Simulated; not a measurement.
# linear V chain: period, moment and channels by functional

Wanted: the relaxed geometry and the open channels of the linear V chain, by several methods.

Calculated with an electronic-structure code; DFT PBE, plane waves, PAW; relaxation of a chain's period, in the first sound run; inputs show where later runs differ.

## Step 1: The structure

The cell holds 1 atom: 1 V. Its edges and angles: a = 7.500 Å, b = 7.500 Å, c = 2.846 Å, α = 90.0°, β = 90.0°, γ = 90.0°. Vacuum lies along a and b. The structure's axis is c.

## Step 2: The relaxed wire, level PBE, cutoff 420 eV

Band widths follow the bond lengths, so the chain is relaxed first. The atoms and the third cell vector are free; the box across stays fixed as vacuum. Moments are seeded so that a magnetic state can form if it lies lower. A Fermi-Dirac smearing is set since the result may be a metal. The pressure printed is a third of the stress's trace over the whole box, vacuum included; only the stress along the axis is relaxed.

File input.yaml:

```yaml
crystal:
  lattice:
    - [7.5, 0.0, 0.0]
    - [0.0, 7.5, 0.0]
    - [0.0, 0.0, 2.8458]
  atoms:
    - { symbol: V, position: [0.5, 0.5, 0.0], spin: 3.0 }
magnetization:
  spin_polarized: true
kpoints:
  mp_grid: { grid: [1, 1, 29] }
scf:
  occupations: { method: fermi_dirac, width: 0.05 }
hamiltonian:
  xc: pbe
relax:
  cell: { fix: [a, b, alpha, beta, gamma] }
  max_steps: 60
```

Started as:

```
$ dft run input.yaml --threads 4 --pin off --max-ram 8192MiB --backend cpu --events-out ev --progress --plain --runs-dir out
```

Numbers of over 12 decimals in the logs are rounded to 6 here.

Output:

```text
Engine: dft, aarch64-unknown-linux-gnu
Pseudopotentials: kind: paw
Pseudopotential: V, paw, valence charge 13, recommended cutoff 420 eV (normal), V.paw
Functional definition: PBE
  parameter kappa = 0.804
  parameter beta = 0.066725
  exchange = pbe_x(kappa = kappa, mu = beta*pi^2/3)
  correlation = pbe_c(beta = beta)
Crystal: 1 atoms, lattice volume = 160.076 Å³
Basis set: ecut = 420 eV, 3145 PW (Γ), exchange–correlation on 108×108×40 points (8 copies of the dense FFT grid, shifted against one another)
Bands: 12, of which v1, the nominal top of the filled ones, is band 7 counted from 1 (6 counted from 0)
Symmetry: 16 space group operations
Space group: P4/mmm (ITA 123), of the structure as read, at distance tolerance 5.4e-5 Å
Magnetic group: BNS 123.339 (UNI 999), of the structure as read, at distance tolerance 5.4e-5 Å
k-points: 15 of 29
Non-local potential: V, projectors of the file, l = 0: 3, l = 1: 2, l = 2: 3, l = 3: 1
PAW form: soft (Blöchl's): semilocal exchange-correlation on the pseudo side does not see the compensation charge
PAW one-centre angular grid: V, 590 points (default); XC on 64 Gauss nodes
Initial density: superposition of atomic densities (neutral atoms: chi_scale 0, normalization atom)
Starting moments: Σ|m| = 3 μB on 1 of 1 site
Initial wavefunctions: pseudopotential atomic-orbital guess
Functional: x = pbe(κ = 0.804, μ = 0.219515), c = pbe(β = 0.066725)
SCF iter   1: F=—  HF=-2907.732286 eV  |F-HF|=—  |Δ(HF+E_count)|=         —  Δρ=2.09e-2 (↑2.09e-2 ↓6.50e-3)  dr2=1.34e0  dr2_m=1.62e-1  M=3.734 μB ∫|m|=3.734 μB  β_m=0.30  ethr=3.10e-3  ⟨swp⟩=5.4  Hψ=1961  notcnv=0
Mixer restart at iter 1: flushing history
preconditioner: auto → LDOS  [metal: Δε(μ)=0.011 eV  Ē_g=2.988 eV  σ=0.050 eV  W_gap=0.05  n_scr=12 (ndim 8)  ℏωp=6.6 eV  f_vac=0.593  D(μ)=6.11/eV (n_scr^D=46)]
spin=Collinear: LDOS preconditioning applied to the charge; magnetization (m = ρ↑ − ρ↓) channel mixes plain (no charge-response kernel on spin).
SCF iter   2: F=—  HF=-2907.924478 eV  |F-HF|=—  |Δ(HF+E_count)|=   1.92e-1  Δρ=1.30e-2 (↑1.30e-2 ↓4.54e-3)  dr2=6.26e-1  dr2_m=6.18e-2  M=3.796 μB ∫|m|=3.796 μB  β_m=0.57  ethr=3.10e-3  ⟨swp⟩=2.1  Hψ=783  notcnv=0  defer=19
SCF iter   3: F=—  HF=-2908.293969 eV  |F-HF|=—  |Δ(HF+E_count)|=   3.69e-1  Δρ=2.94e-3 (↑2.94e-3 ↓1.75e-3)  dr2=2.31e-2  dr2_m=3.87e-3  M=3.943 μB ∫|m|=3.943 μB  β_m=0.78  ethr=3.10e-3  ⟨swp⟩=2.5  Hψ=605  notcnv=0  defer=18
SCF iter   4: F=—  HF=-2908.351843 eV  |F-HF|=—  |Δ(HF+E_count)|=         —  Δρ=7.65e-4 (↑7.65e-4 ↓3.33e-4)  dr2=7.61e-4  dr2_m=2.97e-4  M=3.999 μB ∫|m|=3.999 μB  β_m=0.78  ethr=1.78e-4  ⟨swp⟩=2.9  Hψ=751  notcnv=0  defer=18
Mixer restart at iter 4: flushing history
SCF iter   5: F=—  HF=-2908.353468 eV  |F-HF|=—  |Δ(HF+E_count)|=   1.62e-3  Δρ=4.58e-4 (↑4.58e-4 ↓1.89e-4)  dr2=4.05e-4  dr2_m=9.14e-5  M=4.010 μB ∫|m|=4.010 μB  β_m=0.89  ethr=5.86e-6  ⟨swp⟩=2.3  Hψ=647  notcnv=0  defer=22
SCF iter   6: F=—  HF=-2908.354015 eV  |F-HF|=—  |Δ(HF+E_count)|=   5.47e-4  Δρ=3.01e-4 (↑3.01e-4 ↓1.04e-4)  dr2=6.86e-5  dr2_m=4.58e-5  M=4.011 μB ∫|m|=4.011 μB  β_m=0.95  ethr=3.11e-6  ⟨swp⟩=2.4  Hψ=516  notcnv=0  defer=22
SCF iter   7: F=—  HF=-2908.354209 eV  |F-HF|=—  |Δ(HF+E_count)|=   1.93e-4  Δρ=2.98e-4 (↑2.98e-4 ↓2.08e-5)  dr2=2.86e-5  dr2_m=3.43e-5  M=4.016 μB ∫|m|=4.016 μB  β_m=0.97  ethr=5.28e-7  ⟨swp⟩=2.5  Hψ=576  notcnv=0  defer=22
SCF iter   8: F=—  HF=-2908.354286 eV  |F-HF|=—  |Δ(HF+E_count)|=   7.69e-5  Δρ=3.58e-4 (↑3.58e-4 ↓1.01e-5)  dr2=4.09e-5  dr2_m=4.91e-5  M=4.016 μB ∫|m|=4.016 μB  β_m=0.52  ethr=2.20e-7  ⟨swp⟩=2.4  Hψ=511  notcnv=0  defer=22
SCF iter   9: F=-2908.354532 eV  HF=-2908.354449 eV  |F-HF|=8.32e-5  |Δ(HF+E_count)|=   1.63e-4  Δρ=4.50e-4 (↑4.50e-4 ↓1.17e-5)  dr2=6.45e-5  dr2_m=7.75e-5  M=4.016 μB ∫|m|=4.016 μB  β_m=0.34  ethr=2.20e-7  ⟨swp⟩=2.0  Hψ=535  notcnv=0  defer=22
SCF iter  10: F=-2908.354763 eV  HF=-2908.354649 eV  |F-HF|=1.14e-4  |Δ(HF+E_count)|=   2.00e-4  Δρ=5.32e-4 (↑5.32e-4 ↓1.38e-5)  dr2=9.04e-5  dr2_m=1.09e-4  M=4.015 μB ∫|m|=4.015 μB  β_m=0.46  ethr=2.20e-7  ⟨swp⟩=2.0  Hψ=528  notcnv=0  defer=22
SCF iter  11: F=-2908.355256 eV  HF=-2908.355098 eV  |F-HF|=1.58e-4  |Δ(HF+E_count)|=   4.49e-4  Δρ=6.04e-4 (↑6.04e-4 ↓1.87e-5)  dr2=1.18e-4  dr2_m=1.41e-4  M=4.015 μB ∫|m|=4.015 μB  β_m=0.53  ethr=2.20e-7  ⟨swp⟩=2.0  Hψ=566  notcnv=0  defer=22
SCF iter  12: F=-2908.356110 eV  HF=-2908.355995 eV  |F-HF|=1.15e-4  |Δ(HF+E_count)|=   8.97e-4  Δρ=4.99e-4 (↑4.99e-4 ↓3.15e-5)  dr2=9.90e-5  dr2_m=9.97e-5  M=4.012 μB ∫|m|=4.013 μB  β_m=0.92  ethr=2.20e-7  ⟨swp⟩=2.2  Hψ=586  notcnv=0  defer=22
SCF iter  13: F=-2908.356007 eV  HF=-2908.355388 eV  |F-HF|=6.20e-4  |Δ(HF+E_count)|=   6.08e-4  Δρ=1.23e-3 (↑1.23e-3 ↓6.79e-5)  dr2=7.52e-4  dr2_m=5.31e-4  M=4.006 μB ∫|m|=4.006 μB  β_m=0.76  ethr=2.20e-7  ⟨swp⟩=3.2  Hψ=781  notcnv=0  defer=24  recentre
SCF iter  14: F=-2908.356303 eV  HF=-2908.356160 eV  |F-HF|=1.43e-4  |Δ(HF+E_count)|=   7.72e-4  Δρ=5.85e-4 (↑5.85e-4 ↓5.36e-5)  dr2=2.59e-4  dr2_m=1.18e-4  M=4.008 μB ∫|m|=4.008 μB  β_m=0.68  ethr=2.20e-7  ⟨swp⟩=2.0  Hψ=655  notcnv=0  defer=24
SCF iter  15: F=-2908.356352 eV  HF=-2908.356263 eV  |F-HF|=8.84e-5  |Δ(HF+E_count)|=   1.03e-4  Δρ=4.35e-4 (↑4.35e-4 ↓4.75e-5)  dr2=1.53e-4  dr2_m=6.58e-5  M=4.009 μB ∫|m|=4.009 μB  β_m=0.24  ethr=2.20e-7  ⟨swp⟩=2.5  Hψ=523  notcnv=0  defer=24
SCF iter  16: F=-2908.356136 eV  HF=-2908.356023 eV  |F-HF|=1.13e-4  |Δ(HF+E_count)|=   2.40e-4  Δρ=5.07e-4 (↑5.07e-4 ↓2.11e-5)  dr2=9.20e-5  dr2_m=9.77e-5  M=4.011 μB ∫|m|=4.011 μB  β_m=0.62  ethr=2.20e-7  ⟨swp⟩=2.4  Hψ=645  notcnv=0  defer=22  recentre
SCF iter  17: F=-2908.356412 eV  HF=-2908.356410 eV  |F-HF|=1.85e-6  |Δ(HF+E_count)|=   3.87e-4  Δρ=4.36e-5 (↑4.36e-5 ↓1.11e-5)  dr2=1.05e-6  dr2_m=9.23e-7  M=4.009 μB ∫|m|=4.009 μB  β_m=0.81  ethr=2.20e-7  ⟨swp⟩=2.0  Hψ=571  notcnv=0  defer=22
SCF iter  18: F=-2908.356410 eV  HF=-2908.356407 eV  |F-HF|=2.30e-6  |Δ(HF+E_count)|=   2.68e-6  Δρ=7.49e-5 (↑7.49e-5 ↓3.22e-6)  dr2=1.84e-6  dr2_m=2.05e-6  M=4.008 μB ∫|m|=4.008 μB  β_m=0.81  ethr=8.05e-9  ⟨swp⟩=2.3  Hψ=600  notcnv=0  defer=22
SCF iter  19: F=-2908.356412 eV  HF=-2908.356412 eV  |F-HF|=3.16e-7  |Δ(HF+E_count)|=   4.78e-6  Δρ=2.76e-5 (↑2.76e-5 ↓9.19e-7)  dr2=2.72e-7  dr2_m=2.79e-7  M=4.009 μB ∫|m|=4.009 μB  β_m=0.87  ethr=8.05e-9  ⟨swp⟩=2.0  Hψ=567  notcnv=0  defer=22
[...]
SCF iter   2: F=—  HF=-2908.426076 eV  |F-HF|=—  |Δ(HF+E_count)|=   8.59e-4  Δρ=1.25e-3 (↑1.25e-3 ↓8.61e-4)  dr2=3.36e-3  dr2_m=1.10e-3  M=3.999 μB ∫|m|=3.999 μB  β_m=0.65  ethr=4.92e-5  ⟨swp⟩=1.5  Hψ=429  notcnv=0
SCF iter   3: F=—  HF=-2908.427848 eV  |F-HF|=—  |Δ(HF+E_count)|=   1.77e-3  Δρ=4.59e-4 (↑4.59e-4 ↓2.30e-4)  dr2=1.27e-4  dr2_m=1.13e-4  M=4.036 μB ∫|m|=4.036 μB  β_m=0.81  ethr=2.59e-5  ⟨swp⟩=2.0  Hψ=561  notcnv=0
SCF iter   4: F=—  HF=-2908.428230 eV  |F-HF|=—  |Δ(HF+E_count)|=   3.82e-4  Δρ=2.45e-4 (↑2.45e-4 ↓9.75e-5)  dr2=2.68e-5  dr2_m=2.98e-5  M=4.043 μB ∫|m|=4.043 μB  β_m=0.90  ethr=9.80e-7  ⟨swp⟩=2.7  Hψ=599  notcnv=0
SCF iter   5: F=—  HF=-2908.428415 eV  |F-HF|=—  |Δ(HF+E_count)|=   1.85e-4  Δρ=1.58e-4 (↑1.58e-4 ↓2.99e-5)  dr2=1.05e-5  dr2_m=8.50e-6  M=4.055 μB ∫|m|=4.055 μB  β_m=0.95  ethr=2.06e-7  ⟨swp⟩=2.3  Hψ=672  notcnv=0
SCF iter   6: F=—  HF=-2908.428449 eV  |F-HF|=—  |Δ(HF+E_count)|=   3.41e-5  Δρ=1.12e-4 (↑1.12e-4 ↓2.27e-5)  dr2=6.31e-6  dr2_m=4.86e-6  M=4.056 μB ∫|m|=4.056 μB  β_m=0.86  ethr=8.11e-8  ⟨swp⟩=2.0  Hψ=569  notcnv=0
SCF iter   7: F=—  HF=-2908.428478 eV  |F-HF|=—  |Δ(HF+E_count)|=   2.94e-5  Δρ=5.02e-5 (↑5.02e-5 ↓2.62e-5)  dr2=2.62e-6  dr2_m=1.33e-6  M=4.057 μB ∫|m|=4.057 μB  β_m=0.99  ethr=4.86e-8  ⟨swp⟩=2.0  Hψ=566  notcnv=0
SCF iter   8: F=—  HF=-2908.428488 eV  |F-HF|=—  |Δ(HF+E_count)|=   9.60e-6  Δρ=1.51e-5 (↑1.51e-5 ↓7.77e-6)  dr2=8.79e-8  dr2_m=1.19e-7  M=4.056 μB ∫|m|=4.056 μB  β_m=0.99  ethr=2.01e-8  ⟨swp⟩=2.0  Hψ=570  notcnv=0
SCF iter   9: F=—  HF=-2908.428489 eV  |F-HF|=—  |Δ(HF+E_count)|=   7.87e-7  Δρ=3.71e-6 (↑2.76e-6 ↓3.71e-6)  dr2=2.36e-8  dr2_m=9.99e-9  M=4.056 μB ∫|m|=4.056 μB  β_m=1.00  ethr=6.76e-10  ⟨swp⟩=2.5  Hψ=618  notcnv=0
SCF iter  10: F=-2908.428489 eV  HF=-2908.428489 eV  |F-HF|=1.34e-9  |Δ(HF+E_count)|=   5.21e-8  Δρ=1.66e-6 (↑1.66e-6 ↓5.35e-7)  dr2=2.60e-9  dr2_m=1.13e-9  M=4.056 μB ∫|m|=4.056 μB  ethr=1.82e-10  ⟨swp⟩=1.6  Hψ=1165  notcnv=0
SCF 3 converged in 10 iterations: F = -2908.428489 eV  dr2 = 2.60e-9
relax step   3: F+E_penalty+E_count = -2908.42848868 eV  Δ(F+E_penalty+E_count) = -3.172e-2 eV  max|allowed force component| = 0.000e0 eV/Å  Δτ_max = 0.0000 Å  P = -0.149 GPa  Ω = 147.764 Å³  energy of the carried Pulay correction = +4.227e-4 eV  fix = [a, b, alpha, beta, gamma]  reactions: a -0.214, b -0.214 GPa  (10 SCF iters, dr2 threshold 1.00e-7 eV, accepted)
Basis set: ecut = 420 eV, 2913 PW (Γ), exchange–correlation on 108×108×36 points (8 copies of the dense FFT grid, shifted against one another)
Initial wavefunctions: pseudopotential atomic-orbital guess (no wavefunctions were taken with the density)
iter 1 solved again at ethr=1.76e-7 eV; its pass at ethr=3.10e-3 eV (dr2=2.29e-5 eV) is discarded
SCF iter   1: F=—  HF=-2908.427985 eV  |F-HF|=—  |Δ(HF+E_count)|=         —  Δρ=3.97e-5 (↑3.78e-5 ↓3.97e-5)  dr2=1.71e-6  dr2_m=3.96e-7  M=4.055 μB ∫|m|=4.055 μB  β_m=0.65  ethr=1.76e-7  ⟨swp⟩=3.0  Hψ=2983  notcnv=0
preconditioner: auto → LDOS  [metal: Δε(μ)=0.016 eV  Ē_g=3.661 eV  σ=0.050 eV  W_gap=0.08  n_scr=8 (ndim 8)  ℏωp=6.8 eV  f_vac=0.633  D(μ)=3.90/eV (n_scr^D=20)]
spin=Collinear: LDOS preconditioning applied to the charge; magnetization (m = ρ↑ − ρ↓) channel mixes plain (no charge-response kernel on spin).
SCF iter   2: F=—  HF=-2908.427987 eV  |F-HF|=—  |Δ(HF+E_count)|=   1.68e-6  Δρ=1.90e-5 (↑1.90e-5 ↓1.39e-5)  dr2=9.29e-7  dr2_m=5.80e-8  M=4.055 μB ∫|m|=4.055 μB  β_m=0.59  ethr=1.31e-8  ⟨swp⟩=2.3  Hψ=545  notcnv=0
SCF iter   3: F=—  HF=-2908.427987 eV  |F-HF|=—  |Δ(HF+E_count)|=   6.06e-9  Δρ=6.37e-6 (↑5.12e-6 ↓6.37e-6)  dr2=4.54e-8  dr2_m=3.30e-8  M=4.055 μB ∫|m|=4.055 μB  β_m=0.60  ethr=7.15e-9  ⟨swp⟩=1.6  Hψ=418  notcnv=0
SCF iter   4: F=—  HF=-2908.427987 eV  |F-HF|=—  |Δ(HF+E_count)|=   5.75e-8  Δρ=3.31e-6 (↑1.82e-6 ↓3.31e-6)  dr2=1.91e-8  dr2_m=5.54e-9  M=4.055 μB ∫|m|=4.055 μB  β_m=0.79  ethr=3.49e-10  ⟨swp⟩=2.1  Hψ=467  notcnv=0
SCF iter   5: F=—  HF=-2908.427987 eV  |F-HF|=—  |Δ(HF+E_count)|=   2.10e-8  Δρ=3.59e-7 (↑3.59e-7 ↓2.79e-7)  dr2=1.39e-10  dr2_m=9.64e-11  M=4.055 μB ∫|m|=4.055 μB  β_m=0.89  ethr=1.47e-10  ⟨swp⟩=1.8  Hψ=441  notcnv=0
SCF iter   6: F=—  HF=-2908.427987 eV  |F-HF|=—  |Δ(HF+E_count)|=   1.32e-9  Δρ=1.87e-7 (↑1.87e-7 ↓1.81e-7)  dr2=1.75e-11  dr2_m=3.95e-11  M=4.055 μB ∫|m|=4.055 μB  β_m=0.95  ethr=1.07e-12  ⟨swp⟩=2.2  Hψ=564  notcnv=0
SCF iter   7: F=—  HF=-2908.427987 eV  |F-HF|=—  |Δ(HF+E_count)|=  3.86e-10  Δρ=6.06e-8 (↑6.06e-8 ↓5.49e-8)  dr2=9.62e-12  dr2_m=2.39e-12  M=4.055 μB ∫|m|=4.055 μB  β_m=0.87  ethr=1.00e-12  ⟨swp⟩=2.4  Hψ=516  notcnv=0
SCF iter   8: F=-2908.427987 eV  HF=-2908.427987 eV  |F-HF|=9.09e-13  |Δ(HF+E_count)|=  1.00e-11  Δρ=3.94e-8 (↑3.94e-8 ↓9.14e-9)  dr2=1.31e-12  dr2_m=5.90e-13  M=4.055 μB ∫|m|=4.055 μB  ethr=1.00e-12  ⟨swp⟩=3.5  Hψ=1308  notcnv=0
SCF 4 converged in 8 iterations: F = -2908.427987 eV  dr2 = 1.31e-12
relax step   4: F+E_penalty+E_count = -2908.42798711 eV  Δ(F+E_penalty+E_count) = +5.016e-4 eV  max|allowed force component| = 0.000e0 eV/Å  Δτ_max = 0.0000 Å  P = -0.147 GPa  Ω = 147.764 Å³  fix = [a, b, alpha, beta, gamma]  reactions: a -0.213, b -0.213 GPa  stress off target by 1.70e-2 GPa on what of the cell is left free  SCF on the basis re-selected at this cell (its energy is not comparable with the rows above)  (8 SCF iters)
basis re-selected at this cell: Δ(F+E_penalty+E_count) = +5.016e-4 eV, ΔP = +0.001 GPa vs the last step (what re-selecting the basis moved, of the pressure what is left beyond the Pulay correction that the steps carried, after the strain that the cell walked since its last selection, with what the two solves' SCF thresholds leave and, on support functions, any second-order correction that the steps lacked; it is no measure of the basis error at this ecutwfc). The dense FFT grid was sized anew with the basis: this SCF ran on 54×54×18 points, the steps before it on 54×54×20, so part of this shift can come from that change (see relax.cell in the input reference). [rest of the remark cut]
SCF converged after 8 iterations
Magnetization: 4.0555 μB (8.5277 up, 4.4723 down)
Absolute magnetization: 4.0555 μB (∫|ρ↑−ρ↓|, with the PAW one-centre terms)
Spin contamination: 0.0014 ħ² per cell (⟨S²⟩ above its minimum at these occupations)
Per-site moments (μB) at R_I (Å): [(2.959640, 1.083600)]
Free energy (F): -2908.427987 eV
Harris-Foulkes:  -2908.427987 eV  (|F-HF|=9.09e-13)
Internal energy: -2908.397512 eV  (E = F + TS)
E sigma→0 (E₀):  -2908.412750 eV
Entropy (-TS):   -0.030475 eV (-30.475 meV/atom)
Fermi energy:    -1.616702 eV
--- Per-component energies (eV) ---
  E_band       = -376.087953
  E_kinetic    = 331.556035
  E_local      = -2914.551316  (includes V_loc(G=0)·N_el)
  E_nonlocal   = -35.700664
  E_hartree    = 1303.696142
  E_xc         = -125.423930
  E_vxc        = -158.558262  (∫ρ·V_xc dr)
  E_paw        = -1118.383276  (= ΣΔE_a)
  E_vpaw       = -206.226239  (= ΣTr[D̂ρ^β])
  E_aug_tail   = 0.000271  (compensation charges beyond the density's cutoff)
  E_ewald      = -349.590775
  E_smearing   = -0.030475  (= −TS)
  E_closure    = 0.000000  (closes the sum)
  Σ components = -2908.427987   (vs F -2908.427987, Δ=0.00e0)
--- Forces (eV/Å), atoms counted from 1 ---
  atom   1  V      0.00000000     0.00000000     0.00000000
  max |Σ_I F_I| component: 2.02e-28 eV/Å
--- Stress (GPa, compression-positive) ---
       -0.212637       0.000000       0.000000
        0.000000      -0.212637       0.000000
        0.000000       0.000000      -0.017020
  P = ⅓ Tr σ = -0.1474 GPa (-1.474 kbar)
--- Relaxed structure (3 steps of the walk, 3 accepted, 1 SCFs on fresh bases) ---
  F+E_penalty+E_count = -2908.42798711 eV   max|allowed force component| = 0.000e0 eV/Å   (the final SCF, on the basis selected at the relaxed cell)
  cell:  # Å, volume = 147.7636 Å³
    - [7.5, 0.0, 0.0]
    - [0.0, 7.5, 0.0]
    - [0.0, 0.0, 2.626909]
  atoms:
    - { symbol: V, position: [0.5, 0.5, 0.0] }
```

Wall time 6.4 s (4 threads of Arm Neoverse V1, shared host); peak memory 0.42 GiB; 22 s of CPU time.

Step by step:

```tsv
step	energy less that of the first step (eV)	largest force component (eV/Å)	pressure (GPa)	volume (Å³)
1	0.0000	0.0000	-0.70	160.08
2	-0.0404	0.0000	-0.54	155.57
3	-0.0721	0.0000	-0.15	147.76
4*	-0.0716	0.0000	-0.15	147.76
```

Relaxation steps marked * repeat the geometry before them on a plane-wave basis chosen anew for their cell, so energy and pressure can jump there.

```tsv
cell as run	before	after	change
c (Å)	2.846	2.627	-7.7 %
```

The relaxed structure:

```xyz
1
Lattice="7.5000 0.0000 0.0000 0.0000 7.5000 0.0000 0.0000 0.0000 2.6269" Properties=species:S:1:pos:R:3
V     3.7500    3.7500    0.0000
```

Numbers from this step:

| Property | Result |
| --- | --- |
| energy at zero smearing | -2908.4127 eV |
| total moment | 4.055 μB |
| absolute moment | 4.055 μB |
| cell length along the wire | 2.627 Å |

Site moment by atom:

```tsv
atom	site moment (μB)
V1	2.96
```

The cell's length comes to 2.627 Å with an absolute moment of 4.06 μB a cell.

(Part 1 of 4 ends here.)

[Logs are printed without paths, hosts, clocks, repeated set-up lines and the standing remarks that a program may print on its own settings, such as how far it seeks lower states.]

[Hosts, paths, dates, database ids (printed as entryN), source tags and the programs' standing remarks are cut or masked in the printed files.]
